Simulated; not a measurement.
## CeO2/CaF2: short-period superlattices

Wanted: band edges and complex bands along the stacking of CeO2/CaF2. The crystals are CeO2 fluorite(111) and CaF2 fluorite(111), on a common net of side 3.878 Å (+0.4 % and -0.5 % against typed lattice constants near PBE's). Layer spacings come from each crystal relaxed along the normal on that net, and the joins take bond lengths estimated from both crystals. The stacks are then relaxed. The first steps treat the bulk crystals alone.

Program: an electronic-structure code. Level of theory: PBE DFT, plane waves, PAW files, in the first sound run; inputs show where later runs differ. Results are calculated unless marked as measured.

## Step 1: The starting structure

Symmetry: R-3m, No. 166, trigonal system. The conventional cell has a = 3.878 Å, b = 3.878 Å, c = 9.428 Å, α = 90.00°, β = 90.00°, γ = 120.00°. Nearest to O lie 4 Ce at 2.36 to 2.37 Å. Ce has 8 O at 2.36 to 2.37 Å nearest. Farther neighbours and most contacts between anions are not listed.

## Step 2: Relaxing along the normal, strain 0.0045, crystal CeO2 fluorite(111)

The crystal is held to the common net and relaxed along the normal.

File input.yaml:

```yaml
crystal:
  lattice:
    - [3.878, 0.0, 0.0]
    - [-1.939, 3.3584465159, 0.0]
    - [0.0, 0.0, 9.4275107401]
  atoms:
    - { symbol: O, position: [0.0, 0.0, 0.0] }
    - { symbol: Ce, position: [0.3333333333, 0.6666666667, 0.0833333333] }
    - { symbol: O, position: [0.6666666667, 0.3333333333, 0.1666666667] }
    - { symbol: O, position: [0.3333333333, 0.6666666667, 0.3333333333] }
    - { symbol: Ce, position: [0.6666666667, 0.3333333333, 0.4166666667] }
    - { symbol: O, position: [0.0, 0.0, 0.5] }
    - { symbol: O, position: [0.6666666667, 0.3333333333, 0.6666666667] }
    - { symbol: Ce, position: [0.0, 0.0, 0.75] }
    - { symbol: O, position: [0.3333333333, 0.6666666667, 0.8333333333] }
kpoints:
  mp_grid: { grid: [8, 8, 4] }
scf:
  occupations: { method: fixed }
  max_iter: 120
hamiltonian:
  xc: pbe
output: {}
relax:
  f_tol: 0.01
  max_steps: 40
  cell: { fix: [a, b, angles] }
```

Started as:

```console
dft run input.yaml --threads 4 --pin off --max-ram 10240MiB --backend cpu --events-out ev --progress --plain --runs-dir out
```

Numbers of over 12 decimals in the logs are rounded to 6 here.

What it wrote:

```text
Engine: dft, x86_64-unknown-linux-gnu
Pseudopotentials: kind: paw
Pseudopotential: O, paw, valence charge 6, recommended cutoff 420 eV (normal), O.paw
Pseudopotential: Ce, paw, valence charge 12, recommended cutoff 420 eV (normal), Ce.paw
Functional definition: PBE
  parameter kappa = 0.804
  parameter beta = 0.066725
  exchange = pbe_x(kappa = kappa, mu = beta*pi^2/3)
  correlation = pbe_c(beta = beta)
Crystal: 9 atoms, lattice volume = 122.784 Å³
Basis set: ecut = 420 eV, 2419 PW (Γ), exchange–correlation on 54×54×128 points (8 copies of the dense FFT grid, shifted against one another)
Bands: 45, of which v1, the nominal top of the filled ones, is band 36 counted from 1 (35 counted from 0)
Symmetry: 36 space group operations
Space group: R-3m (ITA 166), of the structure as read, at distance tolerance 5.0e-5 Å
k-points: 35 of 256
Non-local potential: O, projectors of the file, l = 0: 2, l = 1: 2, l = 2: 1
Non-local potential: Ce, projectors of the file, l = 0: 3, l = 1: 2, l = 2: 2, l = 3: 3
PAW form: soft (Blöchl's): semilocal exchange-correlation on the pseudo side does not see the compensation charge
PAW one-centre angular grid: O, 110 points (default); XC on 64 Gauss nodes
PAW one-centre angular grid: Ce, 590 points (default); XC on 64 Gauss nodes
Initial density: superposition of atomic densities (neutral atoms: chi_scale 0, normalization atom), corrected by the library's trained network
Initial wavefunctions: pseudopotential atomic-orbital guess
Functional: x = pbe(κ = 0.804, μ = 0.219515), c = pbe(β = 0.066725)
SCF iter   1: F=—  HF=-23147.466657 eV  |F-HF|=—  |Δ(HF+E_count)|=         —  Δρ=4.45e-3  dr2=1.60e-2  ethr=1.77e-3  ⟨swp⟩=3.3  Hψ=6017  notcnv=0  defer=95
preconditioner: auto → Resta (q_TF=auto, 2.496 Å⁻¹)  ε∞=8.5  [insulator: Δε(μ)=1.924 eV  Ē_g=9.930 eV  n_scr=36 (ndim 8)  ℏωp=27.2 eV  f_vac=0.035  ε∞_Penn≈8.5]
SCF iter   2: F=—  HF=-23147.473797 eV  |F-HF|=—  |Δ(HF+E_count)|=   7.14e-3  Δρ=4.98e-3  dr2=3.09e-2  ethr=2.22e-5  ⟨swp⟩=3.3  Hψ=3445  notcnv=0  defer=221
SCF iter   3: F=—  HF=-23147.474275 eV  |F-HF|=—  |Δ(HF+E_count)|=   4.78e-4  Δρ=2.97e-3  dr2=1.05e-2  ethr=2.22e-5  ⟨swp⟩=3.5  Hψ=2829  notcnv=0  defer=231
SCF iter   4: F=—  HF=-23147.475449 eV  |F-HF|=—  |Δ(HF+E_count)|=   1.17e-3  Δρ=1.36e-3  dr2=2.30e-3  ethr=1.46e-5  ⟨swp⟩=2.0  Hψ=1977  notcnv=0  defer=232
SCF iter   5: F=—  HF=-23147.476169 eV  |F-HF|=—  |Δ(HF+E_count)|=   7.21e-4  Δρ=3.08e-4  dr2=1.20e-4  ethr=3.19e-6  ⟨swp⟩=2.0  Hψ=2256  notcnv=0  defer=234
SCF iter   6: F=—  HF=-23147.476270 eV  |F-HF|=—  |Δ(HF+E_count)|=   1.01e-4  Δρ=7.35e-5  dr2=7.24e-6  ethr=1.66e-7  ⟨swp⟩=2.0  Hψ=2778  notcnv=0  defer=235
SCF iter   7: F=—  HF=-23147.476328 eV  |F-HF|=—  |Δ(HF+E_count)|=   5.81e-5  Δρ=2.07e-5  dr2=3.32e-7  ethr=1.01e-8  ⟨swp⟩=2.1  Hψ=2711  notcnv=0  defer=94
SCF iter   8: F=-23147.476329 eV  HF=-23147.476329 eV  |F-HF|=2.23e-8  |Δ(HF+E_count)|=   6.00e-7  Δρ=2.74e-6  dr2=8.40e-9  ethr=1.39e-10  ⟨swp⟩=5.7  Hψ=6530  notcnv=0
SCF 1 converged in 8 iterations: F = -23147.476329 eV  dr2 = 8.40e-9
  greatest PAW one-centre occupation: 0.988 electrons in one spin orbital (limit 2), on the Ce atom at site 7 (counted from 0), in its partial waves of l = 0
relax step   1: F+E_penalty+E_count = -23147.47632910 eV  Δ(F+E_penalty+E_count) = +0.000e0 eV  max|allowed force component| = 7.708e-3 eV/Å  Δτ_max = 0.0000 Å  P = -0.579 GPa  Ω = 122.784 Å³  fix = [a, b, alpha, beta, gamma]  reactions: a -0.823, b -0.823 GPa  (8 SCF iters, dr2 threshold 1.00e-7 eV, accepted)
Crystal: 9 atoms, lattice volume = 122.671 Å³
Initial density: handed on by an earlier stage of this run
Initial wavefunctions: those handed on with the density
iter 1 solved again at ethr=1.39e-7 eV; its pass at ethr=3.10e-3 eV (dr2=1.00e-4 eV) is discarded
SCF iter   1: F=—  HF=-23147.476668 eV  |F-HF|=—  |Δ(HF+E_count)|=         —  Δρ=3.04e-4  dr2=8.55e-5  ethr=1.39e-7  ⟨swp⟩=3.2  Hψ=5876  notcnv=0  defer=84
automatic band count: iteration 1 solves 41 bands in place of 45: the levels show a gap, and the empty bands left out lie too high to hold charge; the band table lists the bands solved (type scf.n_extra_bands for more)
preconditioner: auto → Resta (q_TF=auto, 2.496 Å⁻¹)  ε∞=8.6  [insulator: Δε(μ)=1.891 eV  Ē_g=9.864 eV  n_scr=36 (ndim 8)  ℏωp=27.2 eV  f_vac=0.043  ε∞_Penn≈8.6]
SCF iter   2: F=—  HF=-23147.476718 eV  |F-HF|=—  |Δ(HF+E_count)|=   5.02e-5  Δρ=3.30e-4  dr2=1.50e-4  ethr=1.19e-7  ⟨swp⟩=3.6  Hψ=3134  notcnv=0  defer=95
SCF iter   3: F=—  HF=-23147.476699 eV  |F-HF|=—  |Δ(HF+E_count)|=   1.85e-5  Δρ=7.67e-5  dr2=3.60e-6  ethr=1.19e-7  ⟨swp⟩=3.0  Hψ=2253  notcnv=0  defer=91
SCF iter   4: F=—  HF=-23147.476703 eV  |F-HF|=—  |Δ(HF+E_count)|=   4.24e-6  Δρ=1.29e-5  dr2=2.69e-7  ethr=5.00e-9  ⟨swp⟩=2.6  Hψ=2758  notcnv=0  defer=5
SCF iter   5: F=—  HF=-23147.476704 eV  |F-HF|=—  |Δ(HF+E_count)|=   2.44e-7  Δρ=8.56e-6  dr2=9.90e-8  ethr=3.74e-10  ⟨swp⟩=2.8  Hψ=2952  notcnv=0  defer=5
SCF iter   6: F=-23147.476704 eV  HF=-23147.476704 eV  |F-HF|=3.70e-9  |Δ(HF+E_count)|=   1.51e-8  Δρ=1.67e-6  dr2=3.02e-9  ethr=2.97e-11  ⟨swp⟩=4.7  Hψ=6997  notcnv=0
SCF 2 converged in 6 iterations: F = -23147.476704 eV  dr2 = 3.02e-9
relax step   2: F+E_penalty+E_count = -23147.47670371 eV  Δ(F+E_penalty+E_count) = -3.746e-4 eV  max|allowed force component| = 1.073e-2 eV/Å  Δτ_max = 0.0019 Å  P = -0.417 GPa  Ω = 122.671 Å³  energy of the carried Pulay correction = +4.024e-4 eV  fix = [a, b, alpha, beta, gamma]  (6 SCF iters, dr2 threshold 2.13e-8 eV, rejected (line search))
Crystal: 9 atoms, lattice volume = 122.736 Å³
iter 1 solved again at ethr=4.73e-8 eV; its pass at ethr=3.10e-3 eV (dr2=3.40e-5 eV) is discarded
SCF iter   1: F=—  HF=-23147.476496 eV  |F-HF|=—  |Δ(HF+E_count)|=         —  Δρ=1.75e-4  dr2=2.82e-5  ethr=4.73e-8  ⟨swp⟩=3.0  Hψ=5740  notcnv=0  defer=20
automatic band count: iteration 1 solves 41 bands in place of 45: the levels show a gap, and the empty bands left out lie too high to hold charge; the band table lists the bands solved (type scf.n_extra_bands for more)
preconditioner: auto → Resta (q_TF=auto, 2.496 Å⁻¹)  ε∞=8.6  [insulator: Δε(μ)=1.886 eV  Ē_g=9.857 eV  n_scr=36 (ndim 8)  ℏωp=27.2 eV  f_vac=0.044  ε∞_Penn≈8.6]
SCF iter   2: F=—  HF=-23147.476539 eV  |F-HF|=—  |Δ(HF+E_count)|=   4.32e-5  Δρ=1.89e-4  dr2=4.94e-5  ethr=3.92e-8  ⟨swp⟩=3.7  Hψ=3115  notcnv=0  defer=8
SCF iter   3: F=—  HF=-23147.476529 eV  |F-HF|=—  |Δ(HF+E_count)|=   1.00e-5  Δρ=4.43e-5  dr2=1.17e-6  ethr=3.92e-8  ⟨swp⟩=3.0  Hψ=2165  notcnv=0  defer=1
SCF iter   4: F=—  HF=-23147.476533 eV  |F-HF|=—  |Δ(HF+E_count)|=   4.36e-6  Δρ=7.32e-6  dr2=8.22e-8  ethr=1.63e-9  ⟨swp⟩=2.5  Hψ=2720  notcnv=0
SCF iter   5: F=—  HF=-23147.476533 eV  |F-HF|=—  |Δ(HF+E_count)|=   6.34e-8  Δρ=4.84e-6  dr2=3.13e-8  ethr=1.14e-10  ⟨swp⟩=2.9  Hψ=2971  notcnv=0
SCF iter   6: F=—  HF=-23147.476533 eV  |F-HF|=—  |Δ(HF+E_count)|=   3.33e-9  Δρ=8.24e-7  dr2=7.68e-10  ethr=4.35e-11  ⟨swp⟩=2.2  Hψ=2080  notcnv=0
SCF iter   7: F=—  HF=-23147.476533 eV  |F-HF|=—  |Δ(HF+E_count)|=   1.60e-9  Δρ=4.94e-7  dr2=3.41e-10  ethr=1.07e-12  ⟨swp⟩=2.8  Hψ=2746  notcnv=0
SCF iter   8: F=-23147.476533 eV  HF=-23147.476533 eV  |F-HF|=7.28e-12  |Δ(HF+E_count)|=  1.46e-10  Δρ=1.20e-7  dr2=1.86e-11  ethr=1.00e-12  ⟨swp⟩=5.1  Hψ=7518  notcnv=0
SCF 3 converged in 8 iterations: F = -23147.476533 eV  dr2 = 1.86e-11
relax step   3: F+E_penalty+E_count = -23147.47653337 eV  Δ(F+E_penalty+E_count) = -2.043e-4 eV  max|allowed force component| = 8.706e-5 eV/Å  Δτ_max = 0.0008 Å  P = -0.510 GPa  Ω = 122.736 Å³  energy of the carried Pulay correction = +1.714e-4 eV  fix = [a, b, alpha, beta, gamma]  reactions: a -0.765, b -0.765 GPa  (8 SCF iters, accepted)
Initial wavefunctions: pseudopotential atomic-orbital guess (no wavefunctions were taken with the density)
iter 1 solved again at ethr=9.30e-8 eV; its pass at ethr=3.10e-3 eV (dr2=6.70e-5 eV) is discarded
SCF iter   1: F=—  HF=-23147.476358 eV  |F-HF|=—  |Δ(HF+E_count)|=         —  Δρ=3.14e-6  dr2=1.65e-9  ethr=9.30e-8  ⟨swp⟩=3.9  Hψ=10661  notcnv=0  defer=211
eigensolver tolerance schedule: the retry pair's looser diagonalisation over-reported the residual by 40677.64 of it (diagonalisation noise at an unbounded share of the residual, at the tolerance the schedule requests for it); recorded, not acted on — ethr = c·dr2/N_el stays at c = 1.0e-1
preconditioner: auto → Resta (q_TF=auto, 2.496 Å⁻¹)  ε∞=8.5  [insulator: Δε(μ)=1.887 eV  Ē_g=9.911 eV  n_scr=36 (ndim 8)  ℏωp=27.2 eV  f_vac=0.044  ε∞_Penn≈8.5]
SCF iter   2: F=—  HF=-23147.476400 eV  |F-HF|=—  |Δ(HF+E_count)|=   4.12e-5  Δρ=1.82e-6  dr2=9.22e-10  ethr=2.29e-12  ⟨swp⟩=4.3  Hψ=5359  notcnv=0  defer=54
SCF iter   3: F=—  HF=-23147.476400 eV  |F-HF|=—  |Δ(HF+E_count)|=   1.18e-9  Δρ=8.79e-7  dr2=3.79e-10  ethr=1.28e-12  ⟨swp⟩=2.9  Hψ=2930  notcnv=0  defer=54
SCF iter   4: F=—  HF=-23147.476400 eV  |F-HF|=—  |Δ(HF+E_count)|=  3.86e-10  Δρ=7.37e-7  dr2=5.87e-10  ethr=1.00e-12  ⟨swp⟩=2.0  Hψ=2368  notcnv=0  defer=54
SCF iter   5: F=-23147.476400 eV  HF=-23147.476400 eV  |F-HF|=5.82e-11  |Δ(HF+E_count)|=  8.37e-11  Δρ=2.75e-7  dr2=6.44e-11  ethr=1.00e-12  ⟨swp⟩=3.7  Hψ=5929  notcnv=0
SCF 4 converged in 5 iterations: F = -23147.476400 eV  dr2 = 6.44e-11
relax step   4: F+E_penalty+E_count = -23147.47639968 eV  Δ(F+E_penalty+E_count) = +1.337e-4 eV  max|allowed force component| = 7.686e-5 eV/Å  Δτ_max = 0.0000 Å  P = -0.513 GPa  Ω = 122.736 Å³  fix = [a, b, alpha, beta, gamma]  reactions: a -0.766, b -0.766 GPa  stress off target by 6.00e-3 GPa on what of the cell is left free  SCF on the basis re-selected at this cell (its energy is not comparable with the rows above)  (5 SCF iters)
basis re-selected at this cell: Δ(F+E_penalty+E_count) = +1.337e-4 eV, ΔP = -0.003 GPa vs the last step (what re-selecting the basis moved, of the pressure what is left beyond the Pulay correction that the steps carried, after the strain that the cell walked since its last selection, with what the two solves' SCF thresholds leave and, on support functions, any second-order correction that the steps lacked; it is no m [...]
SCF converged after 5 iterations
Free energy (F): -23147.476400 eV
Harris-Foulkes:  -23147.476400 eV  (|F-HF|=5.82e-11)
Internal energy: -23147.476400 eV  (E = F + TS)
E sigma→0 (E₀):  -23147.476400 eV
Fermi energy:    10.680774 eV
--- Per-component energies (eV) ---
  E_band       = 58.178471
  E_kinetic    = 2211.838599
  E_local      = -2830.460560  (includes V_loc(G=0)·N_el)
  E_nonlocal   = 96.286929
  E_hartree    = 1002.777136
  E_xc         = -1137.498740
  E_vxc        = -1339.977964  (∫ρ·V_xc dr)
  E_paw        = -17357.949485  (= ΣΔE_a)
  E_vpaw       = -85.076932  (= ΣTr[D̂ρ^β])
  E_aug_tail   = 0.014466  (compensation charges beyond the density's cutoff)
  E_ewald      = -5132.484746
  E_smearing   = -0.000000  (= −TS)
  E_closure    = 0.000000  (closes the sum)
  Σ components = -23147.476400   (vs F -23147.476400, Δ=0.00e0)
--- Forces (eV/Å), atoms counted from 1 ---
  atom   1  O      0.00000000    -0.00000000    -0.00007686
  atom   2  Ce     0.00000000     0.00000000     0.00000000
  atom   3  O     -0.00000000     0.00000000     0.00007686
  atom   4  O     -0.00000000    -0.00000000    -0.00007686
  atom   5  Ce    -0.00000000     0.00000000    -0.00000000
  atom   6  O      0.00000000     0.00000000     0.00007686
  atom   7  O      0.00000000    -0.00000000    -0.00007686
  atom   8  Ce     0.00000000    -0.00000000     0.00000000
  atom   9  O      0.00000000     0.00000000     0.00007686
  max |Σ_I F_I| component: 4.93e-17 eV/Å
--- Stress (GPa, compression-positive) ---
       -0.766105       0.000000      -0.000000
       -0.000000      -0.766105      -0.000000
       -0.000000      -0.000000      -0.006004
  P = ⅓ Tr σ = -0.5127 GPa (-5.127 kbar)
--- Relaxed structure (3 steps of the walk, 2 accepted, 1 SCFs on fresh bases) ---
  F+E_penalty+E_count = -23147.47639968 eV   max|allowed force component| = 7.686e-5 eV/Å   (the final SCF, on the basis selected at the relaxed cell)
  cell:  # Å, volume = 122.7361 Å³
    - [3.878000, 0, 0]
    - [-1.939000, 3.358447, 0]
    - [0, 0, 9.423804]
  atoms:
    - { symbol: O, position: [0, 0, 8.696947336461702e-5] }
    - { symbol: Ce, position: [0.333333, 0.666667, 0.083333] }
    - { symbol: O, position: [0.666667, 0.333333, 0.166580] }
    - { symbol: O, position: [0.333333, 0.666667, 0.333420] }
    - { symbol: Ce, position: [0.666667, 0.333333, 0.416667] }
    - { symbol: O, position: [0, 0, 0.499913] }
    - { symbol: O, position: [0.666667, 0.333333, 0.666754] }
    - { symbol: Ce, position: [0, 0, 0.750000] }
    - { symbol: O, position: [0.333333, 0.666667, 0.833246] }
```

Run time: 7.4 s. Hardware: 4 threads of Intel Xeon Platinum 8488C (Sapphire Rapids), shared host; peak memory 0.64 GiB.

Little changed from the start: no atom moved by 0.005 Å and no cell edge by 0.1 %.

Numbers from this step:

- free energy: -23147.4764 eV
- Fermi energy: 10.68 eV
- pressure: -0.5127 GPa

## Step 3: The bulk crystal and its band edges, strain 0.0045, crystal CeO2 fluorite(111)

The band edges of this cell are searched, off the mesh as well.

File input.yaml:

```yaml
crystal:
  lattice:
    - [3.878, 0.0, 0.0]
    - [-1.939, 3.3584465159, 0.0]
    - [0.0, 0.0, 9.4238035576]
  atoms:
    - { symbol: O, position: [0.0, 0.0, 8.69695e-05] }
    - { symbol: Ce, position: [0.3333333333, 0.6666666667, 0.0833333333] }
    - { symbol: O, position: [0.6666666667, 0.3333333333, 0.1665796972] }
    - { symbol: O, position: [0.3333333333, 0.6666666667, 0.3334203028] }
    - { symbol: Ce, position: [0.6666666667, 0.3333333333, 0.4166666667] }
    - { symbol: O, position: [0.0, 0.0, 0.4999130305] }
    - { symbol: O, position: [0.6666666667, 0.3333333333, 0.6667536361] }
    - { symbol: Ce, position: [0.0, 0.0, 0.75] }
    - { symbol: O, position: [0.3333333333, 0.6666666667, 0.8332463639] }
kpoints:
  mp_grid: { grid: [8, 8, 4] }
  band_path: { path: [VBM, CBM], npoints: 24 }
scf:
  occupations: { method: fixed }
  max_iter: 120
hamiltonian:
  xc: pbe
output:
  eigenvalues: true
checkpoint:
  write: CeO2.run
  compress: false
  write_wavefunctions: false
```

What it wrote:

```text
[...]
Crystal: 9 atoms, lattice volume = 122.736 Å³
Basis set: ecut = 420 eV, 2419 PW (Γ)
Bands: 45, of which v1, the nominal top of the filled ones, is band 36 counted from 1 (35 counted from 0)
Symmetry: 36 space group operations
[...]
k-points: 35 of 256
[...]
SCF iter   1: F=—  HF=-23147.466868 eV  |F-HF|=—  |Δ(HF+E_count)|=         —  Δρ=4.45e-3  dr2=1.60e-2  ethr=1.77e-3  ⟨swp⟩=3.3  Hψ=6017  notcnv=0  defer=102
[...]
SCF iter   8: F=-23147.476531 eV  HF=-23147.476531 eV  |F-HF|=2.19e-8  |Δ(HF+E_count)|=   6.02e-7  Δρ=2.69e-6  dr2=7.91e-9  ethr=1.39e-10  ⟨swp⟩=9.3  Hψ=6375  notcnv=0
SCF 1 converged in 8 iterations: F = -23147.476531 eV  dr2 = 7.91e-9
[...]
NSCF: frozen V_eff on 34 k-points
[...]
SCF converged after 8 iterations
Free energy (F): -23147.476531 eV
[...]
Internal energy: -23147.476531 eV  (E = F + TS)
E sigma→0 (E₀):  -23147.476531 eV
Fermi energy:    10.680777 eV
[...]
--- Band table (eV; the first three rows and the last of 35) ---
  k-point 0: bands = [... 32 lower, 9.9103, 10.1144, 10.1173, 10.1173, 12.7779, 12.7779, 12.7779, 12.7779, ... 5 higher]
  k-point 1: bands = [... 32 lower, 9.9506, 10.0459, 10.0898, 10.0898, 12.6458, 12.7515, 12.7515, 12.8167, ... 5 higher]
  k-point 2: bands = [... 32 lower, 10.0228, 10.0228, 10.0228, 10.0228, 12.5736, 12.7427, 12.7427, 12.8516, ... 5 higher]
  k-point 34: bands = [... 32 lower, 9.8774, 10.3832, 10.3832, 10.4697, 12.6106, 12.6388, 12.6388, 12.7353, ... 5 higher]
```

Run time: 8 s. Hardware: 4 threads; peak memory 0.57 GiB.

Numbers from this step:

- free energy: -23147.4765 eV
- gap on the k-mesh: 1.888 eV
- gap on path: 1.880 eV, by band count; negative where bands overlap
- edge places on path: 0, 0.5266 1/A along the path

Electronic bands along the path, in eV, zero at the Fermi level (highest filled level under fixed occupations); v1 is the highest filled band, c1 the lowest empty one:

```csv
point,v4,v3,v2,v1,c1,c2,c3,c4
VBM,-0.57,-0.36,-0.29,0.01,1.98,2.00,2.10,2.10
halfway,-0.73,-0.34,-0.32,-0.16,1.95,1.96,2.04,2.06
CBM,-0.66,-0.66,-0.39,-0.39,1.89,1.99,1.99,2.01
```

The searched edges give 1.88 eV, against 1.89 eV on the mesh.

[end of part 1 of 5]

[Logs are printed without paths, hosts, clocks, repeated set-up lines and the standing remarks that a program may print on its own settings, such as how far it seeks lower states.]

[Hosts, paths, dates, database ids (printed as entryN), source tags and the programs' standing remarks are cut or masked in the printed files.]
